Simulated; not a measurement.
# 2H-MoS2 under 2H-WS2, AA': dipole of the cell against applied field, fitted and tested on a withheld row

System: 2H-MoS2 under 2H-WS2, AA', 4 S, 1 Mo and 1 W in the cell. Cell as run: a = 3.154, b = 3.154, c = 27.217 Å, angles 90.0, 90.0, 120.0°, 6 atoms. From the study “Stack of 2H-MoS2 under 2H-WS2, upper layer turned by 180° in a perpendicular field”.

Method: plane-wave DFT, PBE-D3(BJ), built-in PAW; response to a field along the normal, atoms held. The program's warnings: xc potential rough in thin density. Semilocal functionals give gaps that are too small, and excitons are not included. Spin-orbit coupling is left out, which matters for the bands of elements this heavy.

The table, with one value held back:

```csv
applied field (V/Å),dipole of the cell (e·Å)
-0.4,-0.1942
-0.3,-0.1451
-0.2,?
-0.1,-0.0471
-0.05,-0.0226
0,0.0020
0.05,0.0265
0.1,0.0510
0.2,0.1000
0.3,0.1491
0.4,0.1983
```

**Question.** Fit the rows given and predict the dipole of the cell at applied field = -0.2 V/Å.

**Law.** In a weak field the induced dipole is proportional to the field, so the points should lie on a straight line whose intercept is the permanent dipole. In symbols, p = c0 + c1 F, with dipole of the cell in e·Å.

**Fit.** Least squares on 10 rows: the means are 0.02 for F and 0.01179 for the value; the sums about the means are Sxx = 0.561 and Sxy = 0.275167. So c1 = Sxy/Sxx = 0.490494 and c0 = 0.01179 − c1 × 0.02 = 0.0019801.

```csv
applied field (V/Å),computed,fit,computed − fit
-0.4,-0.1942,-0.19422,0.00002
-0.3,-0.1451,-0.14517,0.00007
-0.1,-0.0471,-0.04707,-0.00003
-0.05,-0.0226,-0.02254,-0.00006
0,0.0020,0.00198,0.00002
0.05,0.0265,0.02650,0.00000
0.1,0.0510,0.05103,-0.00003
0.2,0.1000,0.10008,-0.00008
0.3,0.1491,0.14913,-0.00003
0.4,0.1983,0.19818,0.00012
```

The slope, 0.49 e Å²/V, is the response of the cell; times 14.40 eV Å it is a polarisability volume α of 7.06 Å³. Over the cell's area of 8.617 Å², 4πα/A = 10.3 Å, which in a slab model is d (1 − 1/ε).

**Prediction.** At applied field = -0.2 V/Å the law predicts -0.09612 e·Å. The computed value is -0.0961 e·Å, within one unit of its last digit of the prediction. The row lies between fitted rows, so this is an interpolation. The miss is of the size of the rounding of the printed values.

Measured cost of this study's runs, whether or not they are used above (PBE-D3(BJ), MoWS4, 6 atoms, k-mesh 18×18×1, cutoff 420 eV), all on 2 threads of AMD EPYC (Zen 3), shared host:

| run | runs | wall time |
| --- | --- | --- |
| SCF, bands and DOS | 1 | 50 s |
| SCF and bands | 10 | 47 to 54 s each |

[Logs are printed without paths, hosts, clocks, repeated set-up lines and the standing remarks that a program may print on its own settings, such as how far it seeks lower states.]

[Hosts, paths, dates, database ids (printed as entryN), source tags and the programs' standing remarks are cut or masked in the printed files.]

[Maps of the electrostatic potential energy from the program leave out the sawtooth potential of an applied field or a dipole correction, so their vacuum need not be flat; planar profiles and work functions include it.]
